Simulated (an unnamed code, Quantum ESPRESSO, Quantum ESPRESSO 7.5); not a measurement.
## 2H-WSTe, 1 layer: biaxial strain by an ASE script

How do the band edges of 2H-WSTe, 1 layer move against the vacuum when the sheet is stretched?

Method: plane-wave DFT, PBE, GBRV ultrasoft pseudopotentials (geometry by the unnamed code with PAW datasets; geometry under PBE), in Quantum ESPRESSO 7.5.

## Step 1: Set-up

The cell holds 3 atoms: 1 Te, 1 W and 1 S. Its edges and angles: a = 3.365 Å, b = 3.365 Å, c = 18.714 Å, α = 90.0°, β = 90.0°, γ = 120.0°. It derives from WSTe. Vacuum lies along c.

This sheet is a model structure: its symmetry is held, and its stability is not tested here.

## Step 2: Geometry from the unnamed code

A relaxation in the unnamed code fixes the structure of this slab for the runs on it.

File input.yaml:

```yaml
crystal:
  lattice:
    - [3.365, 0.0, 0.0]
    - [-1.6825, 2.9141754837, 0.0]
    - [0.0, 0.0, 18.7136501912]
  atoms:
    - { symbol: Te, position: [0.3333333333, 0.6666666667, 0.4007769689] }
    - { symbol: W, position: [0.0, 0.0, 0.5127876515] }
    - { symbol: S, position: [0.3333333333, 0.6666666667, 0.5992230311] }
kpoints:
  mp_grid: { grid: [12, 12, 1] }
hamiltonian:
  xc: pbe
scf:
  occupations: { method: fermi_dirac, width: 0.05 }
  convergence: { dr2_threshold: 1.0e-08 }
efield:
  axis: 3
  dipole_correction: true
  ramp_position: 0.97
  ramp_width: 0.04
relax:
  f_tol: 0.01
  cell: { fix: [c, alpha, beta] }
output:
  write_potential: true
  write_density: true
  volumetric_format: npy
```

The run is started by

```sh
> dft run input.yaml --threads 2 --pin off --max-ram 4096MiB --backend cpu --events-out ev --progress --plain --runs-dir out
```

Numbers of over 12 decimals in the logs are rounded to 6 here.

Output:

```text
Warning: relax.cell: scf.convergence.dr2_threshold = 1e-8 eV is looser than the 3e-10 eV advised for a relaxation that steers and ends on the stress (1e-10 eV for each atom of the cell: 3). What an SCF threshold leaves in a stress goes as its square root, and in the free energy as the threshold itself, and one threshold admits the most on a small cell: [figures from the program's tests cut] Set scf.convergence.dr2_threshold to 3e-10 eV or tighter. The threshold is an SCF's pass mark: one that does not reach it within its budget of iterations ends unconverged, or closes short of it on a stop that the run arms, and scf.convergence.dr2_threshold's page says what that costs each kind of run
Engine: dft, aarch64-unknown-linux-gnu
Pseudopotentials: kind: paw
Pseudopotential: Te, paw, valence charge 16, recommended cutoff 420 eV (normal), Te.paw
Pseudopotential: W, paw, valence charge 14, recommended cutoff 420 eV (normal), W.paw
Pseudopotential: S, paw, valence charge 6, recommended cutoff 420 eV (normal), S.paw
Functional definition: PBE
  parameter kappa = 0.804
  parameter beta = 0.066725
  exchange = pbe_x(kappa = kappa, mu = beta*pi^2/3)
  correlation = pbe_c(beta = beta)
Crystal: 3 atoms, lattice volume = 183.510 Å³
Basis set: ecut = 420 eV, 3615 PW (Γ), exchange–correlation on 48×48×256 points (8 copies of the dense FFT grid, shifted against one another)
Bands: 22, of which v1, the nominal top of the filled ones, is band 18 counted from 1 (17 counted from 0)
Symmetry: 6 space group operations
Space group: P3m1 (ITA 156), of the structure as read, at distance tolerance 5.7e-5 Å
k-points: 19 of 144 (time reversal used)
Non-local potential: Te, projectors of the file, l = 0: 2, l = 1: 2, l = 2: 2, l = 3: 2
Non-local potential: W, projectors of the file, l = 0: 3, l = 1: 2, l = 2: 2, l = 3: 1
Non-local potential: S, projectors of the file, l = 0: 2, l = 1: 2, l = 2: 2
PAW form: soft (Blöchl's): semilocal exchange-correlation on the pseudo side does not see the compensation charge
PAW one-centre angular grid: Te, 590 points (default); XC on 64 Gauss nodes
PAW one-centre angular grid: W, 590 points (default); XC on 64 Gauss nodes
PAW one-centre angular grid: S, 110 points (default); XC on 64 Gauss nodes
Initial density: superposition of atomic densities (neutral atoms: chi_scale 0, normalization atom), corrected by the library's trained network
Initial wavefunctions: pseudopotential atomic-orbital guess
Functional: x = pbe(κ = 0.804, μ = 0.219515), c = pbe(β = 0.066725)
SCF iter   1: F=—  HF=-18267.605807 eV  |F-HF|=—  |Δ(HF+E_count)|=         —  Δρ=3.70e-3  dr2=5.63e-2  ethr=1.77e-3  p=-0.078 e·Å  D=-7.65e-2 V/Å  ΔV_dip=1.43 eV  dr2_dipole=7.39e-3  V_vac-E_F(+/−)=5.46/4.03 eV  ⟨swp⟩=9.2  Hψ=2409  notcnv=0
efield: sawtooth ramp at fractional position 0.9700 (set: `efield.ramp_position`, or a place that a band, a saddle search or an elastic batch's reference lends), width 0.0400; the density the first Hamiltonian is built on has a dipole p = -0.078 e·Å; the dipole correction subtracts the counter field D = -7.65e-2 V/Å, which shifts the + side's vacuum level by +1.43 eV against the − side's; the planar-averaged density in the ramp window peaks in size at 6.7e-5 e/Å³
preconditioner: auto → none  [insulator: Δε(μ)=1.219 eV  Ē_g=7.304 eV  σ=0.050 eV  W_gap=1.00  n_scr=12 (ndim 8)  ℏωp=11.6 eV  f_vac=0.607  D(μ)=0.00/eV (n_scr^D=0)  ε∞_Penn≈3.5]
SCF iter   2: F=—  HF=-18267.724280 eV  |F-HF|=—  |Δ(HF+E_count)|=   1.18e-1  Δρ=7.50e-3  dr2=1.32e0  ethr=1.56e-4  p=-0.016 e·Å  D=-1.62e-2 V/Å  ΔV_dip=0.30 eV  dr2_dipole=4.35e-1  V_vac-E_F(+/−)=4.79/4.49 eV  ⟨swp⟩=4.5  Hψ=1171  notcnv=0
SCF iter   3: F=—  HF=-18267.610441 eV  |F-HF|=—  |Δ(HF+E_count)|=   1.14e-1  Δρ=1.99e-3  dr2=5.03e-2  ethr=1.56e-4  p=-0.094 e·Å  D=-9.27e-2 V/Å  ΔV_dip=1.74 eV  dr2_dipole=1.65e-2  V_vac-E_F(+/−)=5.44/3.71 eV  ⟨swp⟩=4.9  Hψ=1032  notcnv=0
SCF iter   4: F=—  HF=-18267.607270 eV  |F-HF|=—  |Δ(HF+E_count)|=   3.17e-3  Δρ=8.32e-4  dr2=1.27e-3  ethr=1.40e-4  p=-0.082 e·Å  D=-8.05e-2 V/Å  ΔV_dip=1.51 eV  dr2_dipole=1.34e-4  V_vac-E_F(+/−)=5.35/3.84 eV  ⟨swp⟩=1.7  Hψ=596  notcnv=0
SCF iter   5: F=—  HF=-18267.608190 eV  |F-HF|=—  |Δ(HF+E_count)|=   9.20e-4  Δρ=6.36e-4  dr2=3.07e-3  ethr=3.54e-6  p=-0.080 e·Å  D=-7.91e-2 V/Å  ΔV_dip=1.48 eV  dr2_dipole=7.62e-5  V_vac-E_F(+/−)=5.27/3.79 eV  ⟨swp⟩=2.3  Hψ=597  notcnv=0
SCF iter   6: F=—  HF=-18267.607876 eV  |F-HF|=—  |Δ(HF+E_count)|=   3.14e-4  Δρ=1.54e-4  dr2=3.49e-5  ethr=3.54e-6  p=-0.082 e·Å  D=-8.09e-2 V/Å  ΔV_dip=1.51 eV  dr2_dipole=1.29e-8  V_vac-E_F(+/−)=5.32/3.80 eV  ⟨swp⟩=2.0  Hψ=548  notcnv=0
SCF iter   7: F=—  HF=-18267.607874 eV  |F-HF|=—  |Δ(HF+E_count)|=   1.80e-6  Δρ=2.66e-5  dr2=6.90e-7  ethr=9.69e-8  p=-0.082 e·Å  D=-8.07e-2 V/Å  ΔV_dip=1.51 eV  dr2_dipole=8.88e-8  V_vac-E_F(+/−)=5.31/3.80 eV  ⟨swp⟩=2.1  Hψ=589  notcnv=0
SCF iter   8: F=—  HF=-18267.607865 eV  |F-HF|=—  |Δ(HF+E_count)|=   8.66e-6  Δρ=6.73e-6  dr2=5.49e-8  ethr=1.92e-9  p=-0.082 e·Å  D=-8.06e-2 V/Å  ΔV_dip=1.51 eV  dr2_dipole=4.16e-9  V_vac-E_F(+/−)=5.31/3.80 eV  ⟨swp⟩=2.4  Hψ=730  notcnv=0
SCF iter   9: F=-18267.607866 eV  HF=-18267.607866 eV  |F-HF|=1.59e-8  |Δ(HF+E_count)|=   1.00e-7  Δρ=1.46e-6  dr2=3.70e-9  ethr=2.78e-11  p=-0.082 e·Å  D=-8.06e-2 V/Å  ΔV_dip=1.51 eV  dr2_dipole=3.12e-13  V_vac-E_F(+/−)=5.31/3.80 eV  ⟨swp⟩=10.8  Hψ=3089  notcnv=0
SCF 1 converged in 9 iterations: F = -18267.607866 eV  dr2 = 3.70e-9
  greatest PAW one-centre occupation: 1.000 electrons in one spin orbital (limit 2), on the W atom at site 1 (counted from 0), in its partial waves of l = 0
relax step   1: F+E_penalty+E_count = -18267.60786552 eV  Δ(F+E_penalty+E_count) = +0.000e0 eV  max|allowed force component| = 2.041e0 eV/Å  Δτ_max = 0.0000 Å  P = -3.697 GPa  Ω = 183.510 Å³  fix = [c, alpha, beta]  reactions: c -6.577 GPa  (9 SCF iters, accepted)
Crystal: 3 atoms, lattice volume = 181.864 Å³
Basis set: ecut = 420 eV, 3591 PW (Γ), exchange–correlation on 48×48×256 points (8 copies of the dense FFT grid, shifted against one another)
Initial density: handed on by an earlier stage of this run
Initial wavefunctions: those handed on with the density
iter 1 solved again at ethr=7.01e-4 eV; its pass at ethr=3.10e-3 eV (dr2=2.53e-1 eV) is discarded
SCF iter   1: F=—  HF=-18267.978020 eV  |F-HF|=—  |Δ(HF+E_count)|=         —  Δρ=8.68e-3  dr2=2.57e-1  ethr=7.01e-4  p=-0.081 e·Å  D=-8.06e-2 V/Å  ΔV_dip=1.51 eV  dr2_dipole=4.90e-4  V_vac-E_F(+/−)=5.30/3.79 eV  ⟨swp⟩=1.5  Hψ=2887  notcnv=0
[...]
SCF iter   7: F=—  HF=-18267.956899 eV  |F-HF|=—  |Δ(HF+E_count)|=   1.44e-5  Δρ=1.37e-5  dr2=2.15e-7  ethr=2.01e-8  p=-0.077 e·Å  D=-7.58e-2 V/Å  ΔV_dip=1.42 eV  dr2_dipole=1.36e-10  V_vac-E_F(+/−)=5.10/3.68 eV  ⟨swp⟩=2.2  Hψ=579  notcnv=0
SCF iter   8: F=—  HF=-18267.956899 eV  |F-HF|=—  |Δ(HF+E_count)|=   3.31e-8  Δρ=3.54e-6  dr2=1.05e-8  ethr=5.98e-10  p=-0.077 e·Å  D=-7.58e-2 V/Å  ΔV_dip=1.42 eV  dr2_dipole=9.75e-10  V_vac-E_F(+/−)=5.10/3.68 eV  ⟨swp⟩=2.7  Hψ=806  notcnv=0
SCF iter   9: F=-18267.956899 eV  HF=-18267.956899 eV  |F-HF|=8.73e-11  |Δ(HF+E_count)|=   1.81e-9  Δρ=1.08e-6  dr2=1.00e-9  ethr=2.78e-11  p=-0.077 e·Å  D=-7.57e-2 V/Å  ΔV_dip=1.42 eV  dr2_dipole=9.35e-12  V_vac-E_F(+/−)=5.10/3.68 eV  ⟨swp⟩=9.9  Hψ=2952  notcnv=0
SCF 3 converged in 9 iterations: F = -18267.956899 eV  dr2 = 1.00e-9
relax step   3: F+E_penalty+E_count = -18267.95689882 eV  Δ(F+E_penalty+E_count) = -2.138e-2 eV  max|allowed force component| = 1.632e-1 eV/Å  Δτ_max = 0.0319 Å  P = -0.388 GPa  Ω = 185.035 Å³  energy of the carried Pulay correction = -9.834e-5 eV  fix = [c, alpha, beta]  reactions: c -0.368 GPa  (9 SCF iters, accepted)
[...]
relax step   4: F+E_penalty+E_count = -18267.95916344 eV  Δ(F+E_penalty+E_count) = -2.265e-3 eV  max|allowed force component| = 2.303e-2 eV/Å  Δτ_max = 0.0025 Å  P = -0.019 GPa  Ω = 183.579 Å³  energy of the carried Pulay correction = -4.489e-6 eV  fix = [c, alpha, beta]  reactions: c -0.059 GPa  (8 SCF iters, accepted)
[...]
relax step   5: F+E_penalty+E_count = -18267.95919120 eV  Δ(F+E_penalty+E_count) = -2.776e-5 eV  max|allowed force component| = 2.302e-3 eV/Å  Δτ_max = 0.0016 Å  P = +0.000 GPa  Ω = 183.670 Å³  energy of the carried Pulay correction = -1.037e-5 eV  fix = [c, alpha, beta]  reactions: c -0.007 GPa  (6 SCF iters, accepted)
Initial wavefunctions: pseudopotential atomic-orbital guess (no wavefunctions were taken with the density)
iter 1 solved again at ethr=1.65e-7 eV; its pass at ethr=3.10e-3 eV (dr2=5.95e-5 eV) is discarded
SCF iter   1: F=—  HF=-18267.959171 eV  |F-HF|=—  |Δ(HF+E_count)|=         —  Δρ=1.30e-5  dr2=1.25e-8  ethr=1.65e-7  p=-0.077 e·Å  D=-7.56e-2 V/Å  ΔV_dip=1.42 eV  dr2_dipole=5.12e-13  V_vac-E_F(+/−)=5.09/3.68 eV  ⟨swp⟩=4.3  Hψ=3911  notcnv=0
efield: sawtooth ramp at fractional position 0.9700 (set: `efield.ramp_position`, or a place that a band, a saddle search or an elastic batch's reference lends), width 0.0400; the density the first Hamiltonian is built on has a dipole p = -0.077 e·Å; the dipole correction subtracts the counter field D = -7.56e-2 V/Å, which shifts the + side's vacuum level by +1.42 eV against the − side's; the planar-averaged density in the ramp window peaks in size at 4.9e-6 e/Å³
eigensolver tolerance schedule: the retry pair's looser diagonalisation over-reported the residual by 4769.59 of it (diagonalisation noise at 0.34 of the residual, at the tolerance the schedule requests for it); recorded, not acted on — ethr = c·dr2/N_el stays at c = 1.0e-1
preconditioner: auto → none  [insulator: Δε(μ)=1.217 eV  Ē_g=7.817 eV  σ=0.050 eV  W_gap=1.00  n_scr=12 (ndim 8)  ℏωp=11.6 eV  f_vac=0.624  D(μ)=0.00/eV (n_scr^D=0)  ε∞_Penn≈3.2]
SCF iter   2: F=—  HF=-18267.959180 eV  |F-HF|=—  |Δ(HF+E_count)|=   8.27e-6  Δρ=6.50e-6  dr2=2.57e-9  ethr=2.78e-11  p=-0.077 e·Å  D=-7.56e-2 V/Å  ΔV_dip=1.42 eV  dr2_dipole=6.15e-12  V_vac-E_F(+/−)=5.09/3.68 eV  ⟨swp⟩=11.8  Hψ=4033  notcnv=0
SCF iter   3: F=-18267.959202 eV  HF=-18267.959200 eV  |F-HF|=2.05e-6  |Δ(HF+E_count)|=   2.03e-5  Δρ=1.33e-6  dr2=2.55e-9  ethr=7.13e-12  p=-0.077 e·Å  D=-7.56e-2 V/Å  ΔV_dip=1.41 eV  dr2_dipole=4.15e-10  V_vac-E_F(+/−)=5.09/3.68 eV  ⟨swp⟩=8.4  Hψ=3057  notcnv=0
SCF 6 converged in 3 iterations: F = -18267.959202 eV  dr2 = 2.55e-9
relax step   6: F+E_penalty+E_count = -18267.95920205 eV  Δ(F+E_penalty+E_count) = -1.084e-5 eV  max|allowed force component| = 2.349e-3 eV/Å  Δτ_max = 0.0000 Å  P = +0.001 GPa  Ω = 183.670 Å³  fix = [c, alpha, beta]  reactions: c -0.007 GPa  stress off target by 4.52e-3 GPa on what of the cell is left free  SCF on the basis re-selected at this cell (its energy is not comparable with the rows above)  (3 SCF iters)
basis re-selected at this cell: Δ(F+E_penalty+E_count) = -1.084e-5 eV, ΔP = +0.001 GPa vs the last step (what re-selecting the basis moved, of the pressure what is left beyond the Pulay correction that the steps carried, after the strain that the cell walked since its last selection, with what the two solves' SCF thresholds leave and, on support functions, any second-order correction that the steps lacked; it is no m [...]
WARN: The input density's exchange-correlation potential varies sharply where the density is thin. Do not read a vacuum level from v_tot or v_xc, or from such a field of the output density. On a cell that repeats whose density bears no net charge and no dipole along the vacuum's axis use v_es (v_loc + v_h of the components); under efield.dipole_correction with no amplitude use v_es + v_field, which holds any external [...]
SCF converged after 3 iterations
Free energy (F): -18267.959202 eV
Harris-Foulkes:  -18267.959200 eV  (|F-HF|=2.05e-6)
Internal energy: -18267.959202 eV  (E = F + TS)
E sigma→0 (E₀):  -18267.959202 eV
Entropy (-TS):   -0.000000 eV (-0.000 meV/atom)
Fermi energy:    1.657332 eV
Dipole field:    D = -0.075642 V/Å  (p = -0.076778 e·Å, saw-weighted, corrected)
Work function:   Φ+ = 5.0925 eV   Φ− = 3.6769 eV
Levels:          The Fermi level and band energies are counted from a zero that moves with the ramp; work functions are not
--- Per-component energies (eV) ---
  E_band       = -801.651697
  E_kinetic    = 738.273576
  E_local      = -22690.730729  (includes V_loc(G=0)·N_el)
  E_nonlocal   = -280.581969
  E_hartree    = 11186.626468
  E_xc         = -488.391444
  E_vxc        = -430.502376  (∫ρ·V_xc dr)
  E_paw        = -13825.687017  (= ΣΔE_a)
  E_vpaw       = -510.845969  (= ΣTr[D̂ρ^β])
  E_aug_tail   = -0.000235  (compensation charges beyond the density's cutoff)
  E_efield     = 0.002904  (sawtooth field / dipole correction)
  E_vefield    = -0.517735  (∫n·V_field dr)
  E_ewald      = 7092.529244
  E_smearing   = -0.000000  (= −TS)
  E_closure    = 0.000000  (closes the sum)
  Σ components = -18267.959202   (vs F -18267.959202, Δ=0.00e0)
--- Forces (eV/Å), atoms counted from 1 ---
  atom   1  Te    -0.00000000    -0.00000000     0.00212389
  atom   2  W      0.00000000     0.00000000     0.00023665
  atom   3  S      0.00000000     0.00000000    -0.00234347
  max |Σ_I F_I| component: 1.71e-5 eV/Å
--- Stress (GPa, compression-positive) ---
        0.004515       0.000000       0.000000
        0.000000       0.004515       0.000000
        0.000000       0.000000      -0.006698
  P = ⅓ Tr σ = 0.0008 GPa (0.008 kbar)
--- Band table (eV; the first three rows and the last of 19) ---
  k-point 0: bands = [... 14 lower, -1.6661, 0.0684, 0.0684, 1.0575, 3.6616, 3.6616, 4.6102, 4.6160]
  k-point 1: bands = [... 14 lower, -1.5407, -0.1309, -0.0296, 1.0092, 3.5443, 3.7333, 3.9970, 4.5118]
  k-point 2: bands = [... 14 lower, -1.6517, -0.5982, -0.1877, 0.7512, 3.0102, 3.6282, 3.6405, 4.5382]
  k-point 18: bands = [... 14 lower, -2.6582, -2.4295, -1.1703, 0.7290, 2.2741, 3.4376, 4.2818, 5.6984]
--- Relaxed structure (5 steps of the walk, 5 accepted, 1 SCFs on fresh bases) ---
  F+E_penalty+E_count = -18267.95920205 eV   max|allowed force component| = 2.349e-3 eV/Å   (the final SCF, on the basis selected at the relaxed cell)
  cell:  # Å, volume = 183.6700 Å³
    - [3.366468, 0, 0]
    - [-1.683234, 2.915447, 0]
    - [0, 0, 18.7136501912]
  atoms:
    - { symbol: Te, position: [0.333333, 0.666667, 0.409789] }
    - { symbol: W, position: [-3.48358113975874e-19, -3.700743415524894e-17, 0.511941] }
    - { symbol: S, position: [0.333333, 0.666667, 0.591058] }
```

It took 17 s on 2 threads of Arm Neoverse V2, shared host; peak memory 0.43 GiB; 33 s of CPU time.

Step by step:

| step | energy less that of the first step (eV) | largest force component (eV/Å) | pressure (GPa) | volume (Å³) |
| --- | --- | --- | --- | --- |
| 1 | 0.0000 | 2.0414 | -3.70 | 183.51 |
| 2 | -0.3277 | 0.8258 | 0.98 | 181.86 |
| 3 | -0.3490 | 0.1632 | -0.39 | 185.03 |
| 4 | -0.3513 | 0.0230 | -0.02 | 183.58 |
| 5 | -0.3513 | 0.0023 | 0.00 | 183.67 |
| 6* | -0.3513 | 0.0023 | 0.00 | 183.67 |

Relaxation steps marked * repeat the geometry before them on a plane-wave basis chosen anew for their cell, so energy and pressure can jump there.

Forces are held to the 6 operations that the run works with; a distortion that breaks them can't arise in this run.

| cell as run | before | after | change |
| --- | --- | --- | --- |
| a (Å) | 3.365 | 3.366 | +0.0 % |
| b (Å) | 3.365 | 3.366 | +0.0 % |

The atoms that moved most (Å, along periodic axes as changes of fractional coordinates times the final cell, across vacuum about the mean position):

| atom | dx | dy | dz | length |
| --- | --- | --- | --- | --- |
| Te1 | 0.000 | 0.000 | 0.169 | 0.169 |
| S3 | 0.000 | 0.000 | -0.153 | 0.153 |
| W2 | 0.000 | 0.000 | -0.016 | 0.016 |

Final coordinates:

```cif
data_structure
_symmetry_space_group_name_H-M 'P 1'
_symmetry_Int_Tables_number 1
_cell_length_a 3.3665
_cell_length_b 3.3665
_cell_length_c 18.7137
_cell_angle_alpha 90.000
_cell_angle_beta 90.000
_cell_angle_gamma 120.000
_cell_volume 183.67
loop_
_atom_site_label
_atom_site_type_symbol
_atom_site_fract_x
_atom_site_fract_y
_atom_site_fract_z
_atom_site_occupancy
Te1 Te 0.33333 0.66667 0.40979 1
W2 W 0.00000 0.00000 0.51194 1
S3 S 0.33333 0.66667 0.59106 1
```

This step gave:

| Item | Value |
| --- | --- |
| free energy | -18267.9592 eV |
| Fermi energy | 1.657 eV |
| gap by band count | 1.217 eV |
| symmetry operations | 6 |
| dipole along the normal | -0.07678 e·Å |
| vacuum level at the upper face over a Fermi level inside the gap | 5.092 eV |
| vacuum level at the lower face over a Fermi level inside the gap | 3.677 eV |

(Part 1 of 2 ends here.)

[Logs are printed without paths, hosts, clocks, repeated set-up lines and the standing remarks that a program may print on its own settings, such as how far it seeks lower states.]

[Hosts, paths, dates, database ids (printed as entryN), source tags and the programs' standing remarks are cut or masked in the printed files.]

[Maps of the electrostatic potential energy from the unnamed code leave out the sawtooth potential of an applied field or a dipole correction, so their vacuum need not be flat; planar profiles and work functions include it.]
